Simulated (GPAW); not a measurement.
Entries from a set of simulations; values are calculated unless marked as measured.

### Work function of V2CO2 MXene monolayer at several levels

The cell holds 5 atoms: 2 O, 2 V and 1 C. Its edges and angles: a = 2.887 Å, b = 2.887 Å, c = 18.451 Å, α = 90.0°, β = 90.0°, γ = 120.0°. Vacuum lies along c.

```
method                              : GPAW, PAW setups; slab in vacuum (and 2 further levels or steps)
program                             : GPAW 26.7.0
settings of one run                 : mode pw, cutoff 500 eV, PBE, k mesh (12, 12), fermi-dirac smearing, smearing width 0.05 eV, nbands 160, dipole on, probe 4.8 Å, vac 7 Å, collinear spin, starting moments 0 2 0 2 0 μB
cost                                : 10 runs, 43 min in all on 1 thread of Arm Neoverse V2, shared host (the runs of this entry)
notes                               : One magnetic start was tried; another order may lie lower. The layer’s cell and atoms come from the relaxation; spin-orbit coupling and temperature are left out.
work function, upper and lower face : 6.650 and 6.642 eV
dipole along the normal             : -3.3e-4 e Å
```

With plane waves and PBE the work function is 6.65 eV on the upper face and 6.64 eV on the lower. Over the sound runs of the table the upper face's work function spans 6.501 (RPBE) to 7.190 eV (vdW-DF2).

[Logs are printed without paths, hosts, clocks, repeated set-up lines and the standing remarks that a program may print on its own settings, such as how far it seeks lower states.]

[Hosts, paths, dates, database ids (printed as entryN), source tags and the programs' standing remarks are cut or masked in the printed files.]
